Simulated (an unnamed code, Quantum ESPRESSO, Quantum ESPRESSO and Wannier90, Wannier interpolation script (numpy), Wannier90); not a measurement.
**Berry curvature and Hall response of free-standing square Cr monolayer, spacing 2.432 A**

How large a transverse current does the Berry curvature of free-standing square Cr monolayer, spacing 2.432 A drive, and how does it follow the filling?

Calculated with Quantum ESPRESSO and Wannier90; PBEsol, plane waves, spinors with spin–orbit coupling; Wannier interpolation.

## 1. Set-up

The cell holds 1 atom: 1 Cr. Cell: a = 2.432 Å, b = 2.432 Å, c = 14.000 Å, α = 90.0°, β = 90.0°, γ = 90.0°. model lattice. Vacuum lies along c.

 

## 2. SCF on spinors

Without spin–orbit coupling the anomalous Hall conductivity of a collinear magnet vanishes, so the run uses two-component states. It also sets the energy scale for the windows of the Wannier step. With the coupling on, the direction of the moments lowers the symmetry and decides which components may be finite.

Starting order: parallel moments, majority spin along (0.00, 0.00, 1.00).

scf.in reads:

```
&control
  calculation = 'scf', prefix = 'w', outdir = './tmp', pseudo_dir = './pseudo'
/
&system
  ibrav = 0, nat = 1, ntyp = 1
  ecutwfc = 80
  occupations = 'smearing', smearing = 'fd', degauss = 0.003675
  nbnd = 29
  noncolin = .true., lspinorb = .true.
  starting_magnetization(1) = 0.268, angle1(1) = 0.0000, angle2(1) = 0.0000
/
&electrons
  conv_thr = 1e-09, mixing_beta = 0.4, mixing_mode = 'plain', electron_maxstep = 100
/
CELL_PARAMETERS angstrom
 2.43200000 0.00000000 0.00000000
 0.00000000 2.43200000 0.00000000
 0.00000000 0.00000000 14.00000000
ATOMIC_SPECIES
 Cr 1.0 Cr.upf
ATOMIC_POSITIONS crystal
 Cr 0.00000000 0.00000000 0.50000000
K_POINTS automatic
 9 9 1 0 0 0
```

Command:

```sh
> OMP_NUM_THREADS=1 mpirun -n 2 pw.x -nk 2 -in scf.in > scf.out
```

The program printed:

```text
[excerpt: banner, timings and solver notes left out]
Program PWSCF v.7.5 starts
     bravais-lattice index     =            0
     lattice parameter (alat)  =       4.5958  a.u.
     unit-cell volume          =     558.7941 (a.u.)^3
     number of atoms/cell      =            1
     number of atomic types    =            1
     number of electrons       =        14.00
     number of Kohn-Sham states=           29
     kinetic-energy cutoff     =      80.0000  Ry
     charge density cutoff     =     320.0000  Ry
     scf convergence threshold =      1.0E-09
     mixing beta               =       0.4000
     number of iterations used =            8  plain     mixing
     Exchange-correlation= PBESOL
                           (   1   4  10   8   0   0   0)
     Noncollinear calculation with spin-orbit
     celldm(1)=   4.595814  celldm(2)=   0.000000  celldm(3)=   0.000000
     celldm(4)=   0.000000  celldm(5)=   0.000000  celldm(6)=   0.000000
     crystal axes: (cart. coord. in units of alat)
               a(1) = (   1.000000   0.000000   0.000000 )
               a(2) = (   0.000000   1.000000   0.000000 )
               a(3) = (   0.000000   0.000000   5.756579 )
     reciprocal axes: (cart. coord. in units 2 pi/alat)
               b(1) = (  1.000000  0.000000  0.000000 )
               b(2) = (  0.000000  1.000000  0.000000 )
               b(3) = (  0.000000  0.000000  0.173714 )
     PseudoPot. # 1 for Cr read from file:
     ./pseudo/Cr.upf
     Pseudo is Norm-conserving + core correction, Zval = 14.0
     Generated using ONCVPSP code by D. R. Hamann
     atomic species   valence    mass     pseudopotential
     Cr               14.00     1.00000     Cr( 1.00)
     16 Sym. Ops., with inversion, found
   Cartesian axes
     site n.     atom                  positions (alat units)
         1        Cr     tau(   1) = (   0.0000000   0.0000000   2.8782895  )
     number of k points=    15  Fermi-Dirac smearing, width (Ry)=  0.0037
                       cart. coord. in units 2pi/alat
        k(    1) = (   0.0000000   0.0000000   0.0000000), wk =   0.0123457
        k(    2) = (   0.0000000   0.1111111   0.0000000), wk =   0.0493827
        k(    3) = (   0.0000000   0.2222222   0.0000000), wk =   0.0493827
        k(    4) = (   0.0000000   0.3333333   0.0000000), wk =   0.0493827
        k(    5) = (   0.0000000   0.4444444   0.0000000), wk =   0.0493827
        k(    6) = (   0.1111111   0.1111111   0.0000000), wk =   0.0493827
        k(    7) = (   0.1111111   0.2222222   0.0000000), wk =   0.0987654
        k(    8) = (   0.1111111   0.3333333   0.0000000), wk =   0.0987654
[... cut ...]
          k = 0.2222 0.4444 0.0000 (  6739 PWs)   bands (ev):
   -73.0169 -70.9257 -45.1215 -44.7995 -44.2572 -43.0584 -42.3681 -41.9717
    -3.2944  -3.1027  -2.1206  -2.0951  -1.3745  -1.3617  -1.2107  -0.2745
     0.5676   1.4363   2.1889   3.3492   6.0178   6.0996   7.3905   7.4822
     9.0941   9.1595   9.4454  10.1026  10.5685
          k = 0.3333 0.3333 0.0000 (  6741 PWs)   bands (ev):
   -73.0053 -70.9135 -45.0979 -44.7927 -44.3468 -43.0123 -42.4825 -41.9643
    -3.8289  -2.6933  -2.6072  -2.0475  -1.4803  -0.8457  -0.7437  -0.1553
     1.0065   1.3577   1.4010   2.5564   5.7558   6.9524   8.4502   8.8110
     9.3487   9.8116   9.9707  10.2526  10.2921
          k = 0.3333 0.4444 0.0000 (  6726 PWs)   bands (ev):
   -72.9824 -70.8894 -45.1684 -44.7828 -44.4038 -43.0847 -42.5374 -41.9478
    -4.1714  -3.0144  -2.7725  -2.0922  -1.2973  -0.9724  -0.2116  -0.0936
     1.4552   1.8328   3.6221   4.7585   6.7675   7.7180   8.0587   8.9297
    10.4325  10.5917  10.9592  11.4544  12.0877
          k = 0.4444 0.4444 0.0000 (  6676 PWs)   bands (ev):
   -72.9597 -70.8656 -45.2192 -44.7730 -44.4773 -43.1281 -42.6178 -41.9317
    -4.6518  -3.5036  -2.5676  -2.4868  -1.0797  -0.7199  -0.6271   1.1174
     1.8962   3.0376   5.3076   6.3712   6.8785   7.9621   9.6967  10.7755
    11.4675  11.4791  12.2118  12.4297  12.5935
     the Fermi energy is    -0.9991 ev
!    total energy              =    -177.56271221 Ry
     estimated scf accuracy    <          2.5E-10 Ry
     smearing contrib. (-TS)   =      -0.00094397 Ry
     internal energy E=F+TS    =    -177.56176824 Ry
     The total energy is F=E-TS. E is the sum of the following terms:
     one-electron contribution =    -480.24393355 Ry
     hartree contribution      =     237.94852288 Ry
     xc contribution           =     -26.02069521 Ry
     ewald contribution        =      90.75433763 Ry
     total magnetization       =     0.00    -0.00     2.43 Bohr mag/cell
     absolute magnetization    =     2.43 Bohr mag/cell
     convergence has been achieved in  16 iterations
     XML data file, charge density, pseudopotentials, collected wavefunctions
     Called by init_run:
     Called by electrons:
     Called by c_bands:
     Called by *egterg:
     Called by h_psi:
                                        0.00s GPU  (     467 calls)
     General routines
     Parallel routines
=------------------------------------------------------------------------------=
   JOB DONE.
=------------------------------------------------------------------------------=
=------------------------------------------------------------------------------=
   JOB DONE.
=------------------------------------------------------------------------------=
```

It took 66 s on 2 MPI ranks of Arm Neoverse V2, shared host.

Read from the output:

- Fermi energy: -0.9991 eV
- magnetization: 0, 0, 2.43 μB
- absolute magnetization: 2.43 μB

Spin moment in the sphere by atom:

```csv
atom,x (μB),y (μB),z (μB),size
Cr1,0.00,0.00,1.92,1.92
```

The run ends ferromagnetic, in the typed pattern.

## 3. States along a path

A path that lies mostly off the mesh serves as the test of the interpolation.

bands.in reads:

```
&control
  calculation = 'bands', prefix = 'w', outdir = './tmp', pseudo_dir = './pseudo', verbosity = 'low'
/
&system
  ibrav = 0, nat = 1, ntyp = 1
  ecutwfc = 80
  occupations = 'smearing', smearing = 'fd', degauss = 0.003675
  nbnd = 29
  noncolin = .true., lspinorb = .true.
  starting_magnetization(1) = 0.268, angle1(1) = 0.0000, angle2(1) = 0.0000
/
&electrons
  conv_thr = 1e-09, mixing_beta = 0.4, mixing_mode = 'plain', electron_maxstep = 100, diago_full_acc = .true.
/
CELL_PARAMETERS angstrom
 2.43200000 0.00000000 0.00000000
 0.00000000 2.43200000 0.00000000
 0.00000000 0.00000000 14.00000000
ATOMIC_SPECIES
 Cr 1.0 Cr.upf
ATOMIC_POSITIONS crystal
 Cr 0.00000000 0.00000000 0.50000000
K_POINTS crystal_b
4
 0.00000000 0.00000000 0.00000000 10
 0.00000000 0.50000000 0.00000000 10
 0.50000000 0.50000000 0.00000000 10
 0.00000000 0.00000000 0.00000000 10
```

Command:

```sh
> OMP_NUM_THREADS=1 mpirun -n 2 pw.x -nk 2 -in bands.in > bands.out
```

The program printed:

```text
[excerpt: banner, timings and solver notes left out]
[banner, memory and clock lines left out]
     bravais-lattice index     =            0
     lattice parameter (alat)  =       4.5958  a.u.
     unit-cell volume          =     558.7941 (a.u.)^3
     number of atoms/cell      =            1
     number of atomic types    =            1
     number of electrons       =        14.00
     number of Kohn-Sham states=           29
     kinetic-energy cutoff     =      80.0000  Ry
     charge density cutoff     =     320.0000  Ry
     Exchange-correlation= PBESOL
[...]
-0.2193  -0.1078   0.4088   1.5542   1.7514   2.1091   3.1201   3.4729
     4.0958   4.4693   4.7292   5.1528   7.5371
          k = 0.0000 0.0000 0.0000 (  6803 PWs)   bands (ev):
   -73.1617 -71.0780 -44.8754 -44.6508 -43.8600 -42.5617 -42.0738 -41.9747
    -6.3548  -5.4258  -4.1594  -3.0766  -2.5018  -1.2304  -0.6723  -0.4307
    -0.3922  -0.1505   0.4943   1.5977   1.6385   2.2031   2.9994   3.3518
     3.9523   4.3130   4.6126   5.0401   7.3925
     XML data file, pseudopotentials, collected wavefunctions
                                        0.00s GPU  (     709 calls)
                                        0.00s GPU  (     709 calls)
```

Run time: 66 s. Hardware: 2 MPI ranks; 2.2 min of CPU time.

## 4. States on the Wannier mesh

This interface needs every point of a uniform mesh, without symmetry, and many empty states for the outer window.

nscf.in reads:

```
&control
  calculation = 'nscf', prefix = 'w', outdir = './tmp', pseudo_dir = './pseudo', verbosity = 'low'
/
&system
  ibrav = 0, nat = 1, ntyp = 1
  ecutwfc = 80
  occupations = 'smearing', smearing = 'fd', degauss = 0.003675
  nbnd = 89
  noncolin = .true., lspinorb = .true.
  starting_magnetization(1) = 0.268, angle1(1) = 0.0000, angle2(1) = 0.0000
  nosym = .true., noinv = .true.
/
&electrons
  conv_thr = 1e-09, mixing_beta = 0.4, mixing_mode = 'plain', electron_maxstep = 100, diago_full_acc = .true.
/
CELL_PARAMETERS angstrom
 2.43200000 0.00000000 0.00000000
 0.00000000 2.43200000 0.00000000
 0.00000000 0.00000000 14.00000000
ATOMIC_SPECIES
 Cr 1.0 Cr.upf
ATOMIC_POSITIONS crystal
 Cr 0.00000000 0.00000000 0.50000000
K_POINTS crystal
36
 0.0000000000 0.0000000000 0.0000000000 0.02777778
 0.0000000000 0.1666666667 0.0000000000 0.02777778
 0.0000000000 0.3333333333 0.0000000000 0.02777778
 ... (the rest of the uniform mesh)
```

Command:

```sh
> OMP_NUM_THREADS=1 mpirun -n 2 pw.x -nk 2 -in nscf.in > nscf.out
```

The program printed:

```text
[excerpt: banner, timings and solver notes left out]
[banner, memory and clock lines left out]
     bravais-lattice index     =            0
     lattice parameter (alat)  =       4.5958  a.u.
     unit-cell volume          =     558.7941 (a.u.)^3
     number of atoms/cell      =            1
     number of atomic types    =            1
     number of electrons       =        14.00
     number of Kohn-Sham states=           89
     kinetic-energy cutoff     =      80.0000  Ry
     charge density cutoff     =     320.0000  Ry
[...]
22.7849  22.8169  22.9196  23.1501  25.6078  25.7101  25.7825  25.9109
    25.9742  26.2507  26.2872  26.2909  28.6463  28.6640  28.9562  29.1837
    29.5499  29.6548  29.9566  30.2180  30.6153  30.7623  30.8658  30.9159
    31.1054  31.4249  31.4578  32.2896  32.7473  32.9775  33.9152  33.9318
    34.3956
     the Fermi energy is    -1.0263 ev
     (compare with:    -0.9991 eV, computed in scf)
     XML data file, pseudopotentials, collected wavefunctions
                                        0.00s GPU  (     877 calls)
                                        0.00s GPU  (     877 calls)
```

Run time: 5.2 min. Hardware: 2 MPI ranks; 10 min of CPU time.

## 5. Overlaps, projections and spin matrices

Overlaps between neighbouring points give spreads and the position operator; the spin matrices serve the spin current.

pw2wan.in reads:

```
&inputpp
  outdir = './tmp', prefix = 'w', seedname = 'w'
  write_mmn = .true., write_amn = .true., write_spn = .true., spn_formatted = .true.
/
```

Command:

```sh
> OMP_NUM_THREADS=1 mpirun -n 2 pw2wannier90.x -in pw2wan.in > pw2wannier90.out
```

The program printed:

```text
[excerpt: banner, timings and solver notes left out]
[banner, memory and clock lines left out]
     Reading nscf_save data
     ./tmp/w.save/
     IMPORTANT: XC functional enforced from input :
     Exchange-correlation= PBESOL
                           (   1   4  10   8   0   0   0)
     Any further DFT definition will be discarded
     Please, verify this is what you really want
     Reading collected, re-writing distributed wavefunctions
      Spin CASE ( non-collinear )
  Wannier mode is: standalone
  -----------------
  *** Reading nnkp
  -----------------
[...]
0.000000    0.000000    2.878289  1  1  1    1.000000
[... cut ...]
  *** Compute  A projections
  Number of local k points =       36
  AMN calculated
  ---------------
  *** Compute  M
  ---------------
  Number of local k points =       36
  MMN calculated
  ------------------
  *** Compute  Spin
  ------------------
  Number of local k points =       36
  SPIN calculated
  *** Orbital terms are not computed
  *** SHC terms are not computed
  ----------------
  *** Write bands
  ----------------
  *** Plot info is not printed
  *** Parity info is not printed
  ------------
  *** Stop pp
  ------------
     Internal routines:
     Internal routines:
```

It took 46 s on 2 MPI ranks.

## 6. Wannier90

The subspace is chosen for smoothness across the zone with the frozen states kept; with no localisation steps the functions are the projections of the trial orbitals on that subspace.

w.win reads:

```
num_wann = 18
num_bands = 81
exclude_bands = 1-8
dis_win_max = 27.64
dis_froz_max = 2.0
dis_num_iter = 40
dis_conv_tol = 1e-7
dis_mix_ratio = 0.8
num_iter = 0
conv_tol = 1e-6
conv_window = 4
num_print_cycles = 50
guiding_centres = true
spinors = true
spn_formatted = true
write_u_matrices = true
begin projections
f=0.000000,0.000000,0.500000:s;p;d
end projections
begin unit_cell_cart
ang
 2.43200000 0.00000000 0.00000000
 0.00000000 2.43200000 0.00000000
 0.00000000 0.00000000 14.00000000
end unit_cell_cart
begin atoms_frac
Cr 0.00000000 0.00000000 0.50000000
end atoms_frac
mp_grid = 6 6 1
begin kpoints
 0.0000000000 0.0000000000 0.0000000000
 0.0000000000 0.1666666667 0.0000000000
 0.0000000000 0.3333333333 0.0000000000
 ... (the rest of the uniform mesh)
end kpoints
```

Command:

```sh
> OMP_NUM_THREADS=1 mpirun -n 2 wannier90.x w > wannier90.out
```

The program printed:

```text
[excerpt: banners, tables of k-points and intermediate centres left out]
                                    SYSTEM
                                    ------
                              Lattice Vectors (Ang)
                    a_1     2.432000   0.000000   0.000000
                    a_2     0.000000   2.432000   0.000000
                    a_3     0.000000   0.000000  14.000000
                   Unit Cell Volume:      82.80474  (Ang^3)
                        Reciprocal-Space Vectors (Ang^-1)
                    b_1     2.583547   0.000000   0.000000
                    b_2     0.000000   2.583547   0.000000
                    b_3     0.000000   0.000000   0.448799
 *----------------------------------------------------------------------------*
 |   Site       Fractional Coordinate          Cartesian Coordinate (Ang)     |
 +----------------------------------------------------------------------------+
 | cr   1   0.00000   0.00000   0.50000   |    0.00000   0.00000   7.00000    |
 *----------------------------------------------------------------------------*
                                ------------
                                K-POINT GRID
                                ------------
[... cut ...]
 Final State
  WF centre and spread    1  ( -0.000000, -0.000000,  7.000000 )     2.21918877
  WF centre and spread    2  ( -0.000000, -0.000000,  6.999979 )     2.29265630
  WF centre and spread    3  (  0.000000, -0.000000,  6.999975 )     2.84620735
  WF centre and spread    4  ( -0.000000, -0.000000,  7.000048 )     2.54399841
  WF centre and spread    5  ( -0.000000,  0.000000,  6.999867 )     2.69649938
  WF centre and spread    6  ( -0.000000, -0.000000,  6.999975 )     3.03704075
  WF centre and spread    7  (  0.000000,  0.000000,  6.999921 )     2.69637676
  WF centre and spread    8  ( -0.000000,  0.000000,  6.999951 )     3.01450923
  WF centre and spread    9  ( -0.000000, -0.000000,  7.000000 )     0.71783405
  WF centre and spread   10  ( -0.000000, -0.000000,  7.000000 )     0.85019249
  WF centre and spread   11  (  0.000000, -0.000000,  6.999994 )     0.71182977
  WF centre and spread   12  ( -0.000000, -0.000000,  7.000001 )     0.78918675
  WF centre and spread   13  (  0.000000, -0.000000,  6.999993 )     0.71182916
  WF centre and spread   14  ( -0.000000, -0.000000,  7.000003 )     0.78921774
  WF centre and spread   15  ( -0.000000, -0.000000,  7.000000 )     0.58956165
  WF centre and spread   16  (  0.000000,  0.000000,  6.999999 )     0.60048760
  WF centre and spread   17  (  0.000000,  0.000000,  7.000000 )     0.66078832
  WF centre and spread   18  ( -0.000000, -0.000000,  6.999999 )     0.70149511
  Sum of centres and spreads ( -0.000000,  0.000000,125.999704 )    28.46889960
         Spreads (Ang^2)       Omega I      =    17.759415912
        ================       Omega D      =     0.089889973
                               Omega OD     =    10.619593712
    Final Spread (Ang^2)       Omega Total  =    28.468899597
 Writing checkpoint file w.chk... done
 *---------------------------------------------------------------------------*
 |                               PLOTTING                                    |
 *---------------------------------------------------------------------------*
 *===========================================================================*
 *===========================================================================*
 All done: wannier90 exiting
```

Wannier90's subspace iteration was stopped at its cap, which is common practice; the check of the interpolation is the first test of the model.

Read from the output:

| Quantity | Value |
| --- | --- |
| gauge-invariant spread | 17.76 Å² |
| diagonal spread | 0.08989 Å² |
| off-diagonal spread | 10.62 Å² |
| total spread | 28.47 Å² |

(Part 1 of 3 ends here.)

[Logs and program files are shortened in this print: banners, set-up blocks, solver, clock and traceback lines can be left out without a mark of their own.]

[Logs are printed without paths, hosts, clocks, repeated set-up lines and the standing remarks that a program may print on its own settings, such as how far it seeks lower states.]

[Hosts, paths, dates, database ids (printed as entryN), source tags and the programs' standing remarks are cut or masked in the printed files.]

[Where a cell is said to come from a database of computed structures, the database is the Materials Project.]

[Lattice constants of own cells that a recipe calls measured were typed without a cited source.]
